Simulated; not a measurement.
**SnI2 (1T monolayer): G0W0 under other settings**

A base run on SnI2 (1T monolayer), then changed inputs.

Calculated with an electronic-structure code; G0W0 on PBE, plane waves, PAW.

## Step 1: The structure

The cell holds 3 atoms: 1 Sn and 2 I. Cell: a = 4.575 Å, b = 4.575 Å, c = 30.600 Å, α = 90.0°, β = 90.0°, γ = 120.0°. Vacuum lies along c.

Coordinates:

```cif
data_structure
_symmetry_space_group_name_H-M 'P 1'
_symmetry_Int_Tables_number 1
_cell_length_a 4.5752
_cell_length_b 4.5752
_cell_length_c 30.6000
_cell_angle_alpha 90.000
_cell_angle_beta 90.000
_cell_angle_gamma 120.000
_cell_volume 554.72
loop_
_atom_site_label
_atom_site_type_symbol
_atom_site_fract_x
_atom_site_fract_y
_atom_site_fract_z
_atom_site_occupancy
Sn1 Sn 0.00000 0.00000 0.50000 1
I2 I 0.33333 0.66667 0.56032 1
I3 I 0.66667 0.33333 0.43968 1
```

The structure was relaxed with PBE. The runs that relaxed it are not among those shown. Spin-orbit coupling is left out unless a step names it. The default PAW set here is soft_2. Its files were made with PBE. The Coulomb interaction is cut off across the vacuum.

## Step 2: The base run: 6×6×1 mesh, 675 empty bands, screening to 66 eV

Now the one-shot GW correction: screening in the RPA, then the self-energy of the levels asked for.

The input, input.yaml:

```yaml
crystal:
  lattice:
    - [4.575192308, 0.0, 0.0]
    - [-2.287596154, 3.962232766, 0.0]
    - [0.0, 0.0, 30.6]
  atoms:
    - { symbol: Sn, position: [0.0, 0.0, 0.5] }
    - { symbol: I, position: [0.3333333333, 0.6666666667, 0.5603230293] }
    - { symbol: I, position: [0.6666666667, 0.3333333333, 0.4396769707] }
  periodic: [true, true, false]
kpoints:
  mp_grid: { grid: [6, 6, 1] }
hamiltonian:
  xc: pbe
scf:
  occupations: { method: fixed }
gw:
  n_empty_bands: 675
  ecut_chi: 66.0
  qp_bands: [v2, c2]
  qp_kpoints: band_edges
  screening: { model: contour_deformation }
```

Command:

```bash
$ dft run input.yaml --threads 3 --pin off --max-ram 92160MiB --backend cuda --events-out ev --progress --plain --runs-dir out --devices 1 --max-vram 13GiB
```

Numbers of over 12 decimals in the logs are rounded to 6 here.

The log of the run:

```text
GPUs: using 1 of 1 available (devices: 1).
Engine: dft, x86_64-unknown-linux-gnu
Pseudopotentials: kind: paw
Pseudopotential: Sn, paw, valence charge 14, recommended cutoff 420 eV (normal), Sn.paw
Pseudopotential: I, paw, valence charge 17, recommended cutoff 420 eV (normal), I.paw
Functional definition: PBE
  parameter kappa = 0.804
  parameter beta = 0.066725
  exchange = pbe_x(kappa = kappa, mu = beta*pi^2/3)
  correlation = pbe_c(beta = beta)
device memory: the entry about to start is reckoned to put 4.3 GiB on a device that reports 45.8 GiB free (of which the cap on the GPU budget leaves the run 13.0 GiB)
GPU FFT provider: cuFFT
GPU libraries: cuBLAS 13.8.2, cuFFT 12.4.0, cuSOLVER 12.3.4
Crystal: 3 atoms, lattice volume = 554.716 Å³
Basis set: ecut = 420 eV, 10873 PW (Γ)
Bands: 29, of which v1, the nominal top of the filled ones, is band 24 counted from 1 (23 counted from 0)
Symmetry: 12 space group operations
Space group: P-3m1 (ITA 164), of the structure as read, at distance tolerance 8.2e-5 Å
k-points: 7 of 36
Non-local potential: Sn, projectors of the file, l = 0: 2, l = 1: 2, l = 2: 2, l = 3: 2
Non-local potential: I, projectors of the file, l = 0: 2, l = 1: 2, l = 2: 2, l = 3: 2
PAW form: soft (Blöchl's): semilocal exchange-correlation on the pseudo side does not see the compensation charge
PAW one-centre angular grid: Sn, 590 points (default); XC on 64 Gauss nodes
PAW one-centre angular grid: I, 590 points (default); XC on 64 Gauss nodes
Initial density: superposition of atomic densities (neutral atoms: chi_scale 0, normalization atom), corrected by the library's trained network
Initial wavefunctions: pseudopotential atomic-orbital guess
GPU buffer pool allocated for 221184 grid points (all kernels)
GPU transforms: local potential and band sums: pruned to the plane-wave sphere, on 30×32×216
Functional: x = pbe(κ = 0.804, μ = 0.219515), c = pbe(β = 0.066725)
SCF iter   1: F=—  HF=-21051.623988 eV  |F-HF|=—  |Δ(HF+E_count)|=         —  Δρ=5.90e-4  dr2=7.67e-3  ethr=1.77e-3  ⟨swp⟩=6.1  Hψ=872  notcnv=0  defer=17
preconditioner: auto → Resta (q_TF=auto, 1.814 Å⁻¹)  ε∞=1.6  [insulator: Δε(μ)=2.051 eV  Ē_g=8.856 eV  n_scr=70 (ndim 8)  ℏωp=6.7 eV  f_vac=0.757  ε∞_Penn≈1.6  vacuum switching on, ρ_ref=5.7e-3 e/Å³]
SCF iter   2: F=—  HF=-21051.619779 eV  |F-HF|=—  |Δ(HF+E_count)|=   4.21e-3  Δρ=3.66e-4  dr2=1.02e-3  ethr=1.60e-5  ⟨swp⟩=4.3  Hψ=496  notcnv=0  defer=20
SCF iter   3: F=—  HF=-21051.619830 eV  |F-HF|=—  |Δ(HF+E_count)|=   5.16e-5  Δρ=1.69e-4  dr2=1.64e-4  ethr=2.12e-6  ⟨swp⟩=2.9  Hψ=319  notcnv=0  defer=20
SCF iter   4: F=—  HF=-21051.620097 eV  |F-HF|=—  |Δ(HF+E_count)|=   2.66e-4  Δρ=5.60e-5  dr2=2.52e-5  ethr=3.43e-7  ⟨swp⟩=3.3  Hψ=476  notcnv=0  defer=20
[...]
E_nonlocal   = -215.226176
  E_hartree    = 35646.408391
  E_xc         = -638.488422
  E_vxc        = -352.173914  (∫ρ·V_xc dr)
  E_paw        = -13763.143912  (= ΣΔE_a)
  E_vpaw       = -1179.092906  (= ΣTr[D̂ρ^β])
  E_aug_tail   = -0.000015  (compensation charges beyond the density's cutoff)
  E_ewald      = 28918.740098
  E_smearing   = -0.000000  (= −TS)
  E_closure    = -0.000000  (closes the sum)
  Σ components = -21051.620100   (vs F -21051.620100, Δ=0.00e0)
--- Band table (eV; the first three rows and the last of 7) ---
  k-point 0: bands = [... 20 lower, -7.1555, -6.9794, -6.9794, -6.3960, -3.9577, -3.0901, -3.0901, -0.5982, ... 1 higher]
  k-point 1: bands = [... 20 lower, -7.4837, -7.2934, -6.9290, -6.0361, -3.4742, -2.9083, -2.8471, -0.3415, ... 1 higher]
  k-point 2: bands = [... 20 lower, -7.8854, -7.2262, -7.0175, -6.3367, -3.2225, -2.5088, -2.2477, -0.5199, ... 1 higher]
  k-point 6: bands = [... 20 lower, -8.5319, -7.2834, -7.2834, -6.1168, -2.4819, -2.4819, -1.9944, 0.7858, ... 1 higher]
--- G₀W₀: contour deformation, 6 samples at zero and on the imaginary axis and 2 off it, 36 q-points, 675 empty bands' worth ---
  eigenvalues of the whole cell's RPA ε∞ on this k-mesh (on a slab, of 1 + 4πα/V) = 1.1764, 2.2744, 2.2744; static W/v taken at q = 0 is 0.619354
  band pass: the eigensolver left bands unlocked in 1 slot; of largest residual, k=0: 1 band unlocked, the lowest band 703 (counted from 1), max residual 5.26e-5 eV over all its bands; `*` marks the rows of those k-points, and any row can be off: every row's sums read bands of every k-point
  gw.qp_kpoints: band_edges: 7 of 7 stored k-points solved, in 1 pass; an edge of the gap read off the rows below is read off those points alone
    ik  band        ε_KS         Σx   Σc(E_QP)       V_xc       Z   E_QP_lin       E_QP  E_QP is
     0    23     -6.9794   -17.1636     1.9452   -14.3992  0.7291    -7.8210    -7.7986  root *
     0    24     -6.3960   -15.8794     1.0874   -14.0312  0.7504    -7.1724    -7.1568  root *
     0    25     -3.9577    -7.1254    -3.0528   -10.7299  0.7789    -3.3996    -3.4059  root *
     0    26     -3.0901    -8.1136    -3.1907   -11.9465  0.7627    -2.4382    -2.4480  root *
     1    23     -6.9290   -17.2199     1.9546   -14.4501  0.7286    -7.7664    -7.7442  root
     1    24     -6.0361   -16.6354     1.1016   -14.8158  0.7504    -6.7671    -6.7540  root
     1    25     -3.4742    -7.5644    -3.0887   -11.2451  0.7726    -2.8744    -2.8822  root
     1    26     -2.9083    -8.2472    -3.1640   -12.0601  0.7632    -2.2489    -2.2594  root
     2    23     -7.0175   -17.1173     1.9878   -14.3030  0.7269    -7.8675    -7.8441  root
     2    24     -6.3367   -16.0246     1.1783   -14.0801  0.7461    -7.1194    -7.1030  root
     2    25     -3.2225    -7.7874    -3.0794   -11.4773  0.7706    -2.6035    -2.6121  root
     2    26     -2.5088    -8.7092    -3.2887   -12.7009  0.7541    -1.7925    -1.8059  root
[...]
6    23     -7.2834   -16.7294     2.0963   -13.7692  0.7208    -8.1755    -8.1472  root
     6    24     -6.1168   -16.4595     1.1890   -14.5252  0.7475    -6.8770    -6.8620  root
     6    25     -2.4819    -8.3505    -3.2316   -12.2721  0.7589    -1.7792    -1.7920  root
     6    26     -2.4819    -8.3505    -3.2316   -12.2721  0.7589    -1.7792    -1.7920  root
[key lines of the parts left out:]
SCF converged after 7 iterations
Free energy (F): -21051.620100 eV
Fermi energy:    -6.032499 eV
```

Wall time 62 s (1 × NVIDIA H100 80GB HBM3 (shared by 6 runs) with 3 threads of AMD EPYC 7R13 (Zen 3), shared host); peak memory 2.7 GiB; 1.7 min of CPU time.

Reading the cycles: dr2 is the Hartree energy of the density residual (eV), the measure of convergence; HF is the Harris–Foulkes estimate of the energy, which meets the free energy F at convergence.

This step gave:

```
bands summed                                 : 699
plane waves in the screening matrix          : 611
q-points in the mesh                         : 36
G0W0 gap on the mesh                         : 3.348 eV
k of the valence top                         : 0, 0.1667, 0
k of the conduction bottom                   : 0, 0, 0
starting gap on the mesh                     : 2.075 eV
Z at the valence top                         : 0.7504
Z at the conduction bottom                   : 0.7789
least direct G0W0 gap on the computed points : 3.751 eV
```

The gap on the mesh goes from 2.07 eV to 3.35 eV, a correction of +1.27 eV. Between the two edge states, bare exchange in place of the xc potential would open the gap by 5.42 eV, and correlation takes back 4.15 eV.

## Step 3: Variant: frequency model

Changes to input.yaml since step 2:

```diff
@@ -21,2 +21,2 @@
   qp_kpoints: band_edges
-  screening: { model: contour_deformation }
+  screening: { model: godby_needs }
```

The log of the run:

```text
GPUs: using 1 of 1 available (devices: 1).
[...]
GPU FFT provider: cuFFT
GPU libraries: cuBLAS 13.8.2, cuFFT 12.4.0, cuSOLVER 12.3.4
Crystal: 3 atoms, lattice volume = 554.716 Å³
Basis set: ecut = 420 eV, 10873 PW (Γ)
Bands: 29, of which v1, the nominal top of the filled ones, is band 24 counted from 1 (23 counted from 0)
[... 1 set-up line as in the run before ...]
[...]
k-points: 7 of 36
[...]
GPU buffer pool allocated for 221184 grid points (all kernels)
[...]
SCF iter   1: F=—  HF=-21051.623988 eV  |F-HF|=—  |Δ(HF+E_count)|=         —  Δρ=5.90e-4  dr2=7.67e-3  ethr=1.77e-3  ⟨swp⟩=6.1  Hψ=872  notcnv=0  defer=17
[...]
SCF iter   7: F=-21051.620100 eV  HF=-21051.620100 eV  |F-HF|=3.34e-8  |Δ(HF+E_count)|=   1.13e-7  Δρ=1.17e-6  dr2=1.14e-8  ethr=2.08e-10  ⟨swp⟩=21.6  Hψ=1246  notcnv=0
SCF 1 converged in 7 iterations: F = -21051.620100 eV  dr2 = 1.14e-8
[...]
NSCF: frozen V_eff on 7 k-points
[...]
G₀W₀ screening: q 1/7
[... further progress lines ...]
SCF converged after 7 iterations
Free energy (F): -21051.620100 eV
[...]
Internal energy: -21051.620100 eV  (E = F + TS)
E sigma→0 (E₀):  -21051.620100 eV
Fermi energy:    -6.032499 eV
[...]
--- Band table (eV; the first three rows and the last of 7) ---
  k-point 0: bands = [... 20 lower, -7.1555, -6.9794, -6.9794, -6.3960, -3.9577, -3.0901, -3.0901, -0.5982, ... 1 higher]
  k-point 1: bands = [... 20 lower, -7.4837, -7.2934, -6.9290, -6.0361, -3.4742, -2.9083, -2.8471, -0.3415, ... 1 higher]
  k-point 2: bands = [... 20 lower, -7.8854, -7.2262, -7.0175, -6.3367, -3.2225, -2.5088, -2.2477, -0.5199, ... 1 higher]
  k-point 6: bands = [... 20 lower, -8.5319, -7.2834, -7.2834, -6.1168, -2.4819, -2.4819, -1.9944, 0.7858, ... 1 higher]
--- G₀W₀: ω_p = 25.3373 eV, 36 q-points, 675 empty bands' worth ---
[...]
GN-PPA: 8502952/16514233 pairs with Re ω̃² < 0 across q-mesh
[...]
0    23     -6.9794   -17.1636     1.8758   -14.3992  0.7823    -7.8786    -7.8680  root *
     0    24     -6.3960   -15.8794     1.0629   -14.0312  0.7920    -7.1876    -7.1813  root *
     0    25     -3.9577    -7.1254    -3.0521   -10.7299  0.8096    -3.4027    -3.4052  root *
     0    26     -3.0901    -8.1136    -3.1749   -11.9465  0.8012    -2.4286    -2.4321  root *
     1    23     -6.9290   -17.2199     1.8871   -14.4501  0.7828    -7.8238    -7.8117  root
     1    24     -6.0361   -16.6354     1.0908   -14.8158  0.7897    -6.7693    -6.7649  root
     1    25     -3.4742    -7.5644    -3.0765   -11.2451  0.8068    -2.8668    -2.8699  root
     1    26     -2.9083    -8.2472    -3.1297   -12.0601  0.8028    -2.2201    -2.2250  root
     2    23     -7.0175   -17.1173     1.9139   -14.3030  0.7805    -7.9292    -7.9179  root
     2    24     -6.3367   -16.0246     1.1416   -14.0801  0.7888    -7.1449    -7.1396  root
     2    25     -3.2225    -7.7874    -3.0547   -11.4773  0.8064    -2.5839    -2.5874  root
     2    26     -2.5088    -8.7092    -3.2417   -12.7009  0.7959    -1.7551    -1.7588  root
[...]
6    23     -7.2834   -16.7294     1.9976   -13.7692  0.7773    -8.2531    -8.2459  root
     6    24     -6.1168   -16.4595     1.1656   -14.5252  0.7886    -6.8909    -6.8855  root
     6    25     -2.4819    -8.3505    -3.1795   -12.2721  0.8028    -1.7334    -1.7398  root
     6    26     -2.4819    -8.3505    -3.1795   -12.2721  0.8028    -1.7334    -1.7398  root
```

Wall time 55 s (1 × NVIDIA H100 80GB HBM3 (shared by 6 runs) with 3 threads); peak memory 3.9 GiB.

The G0W0 gap on the mesh is 3.360 eV.

Against the base:

```csv
setting,base,variant
frequency model,contour deformation,plasmon pole
```

```csv
quantity,variant,base
starting gap on the mesh,2.075,2.075
G0W0 gap on the mesh,3.360,3.348
least direct G0W0 gap on the computed points,3.776,3.751
Z at the valence top,0.790,0.750
Z at the conduction bottom,0.810,0.779
```

## Step 4: Outcome

* base: 3.35 eV, 62 s
* frequency model: 3.36 eV, 55 s

What this shows: Frequency model: the gap moves by +0.01 eV. All runs here use a coarse mesh and modest cutoffs; they test settings and are not final values. The mesh in the plane is coarse for a sheet; gap and any exciton binding can still move on denser ones. The many-body steps are scalar-relativistic: spin-orbit coupling is not in them.

[Paths, hosts, dates, memory and timing lines, banners, echoed tables and standing remarks are left out of the program output.]

[Logs are printed without paths, hosts, clocks, repeated set-up lines and the standing remarks that a program may print on its own settings, such as how far it seeks lower states.]

[Runs of the session that timed out or met a known fault of the program may be left out.]

[Cells called generated may have been cut or substituted from an entry of the Crystallography Open Database or the Materials Project.]

[Hosts, paths, dates, database ids (printed as entryN), source tags and the programs' standing remarks are cut or masked in the printed files.]
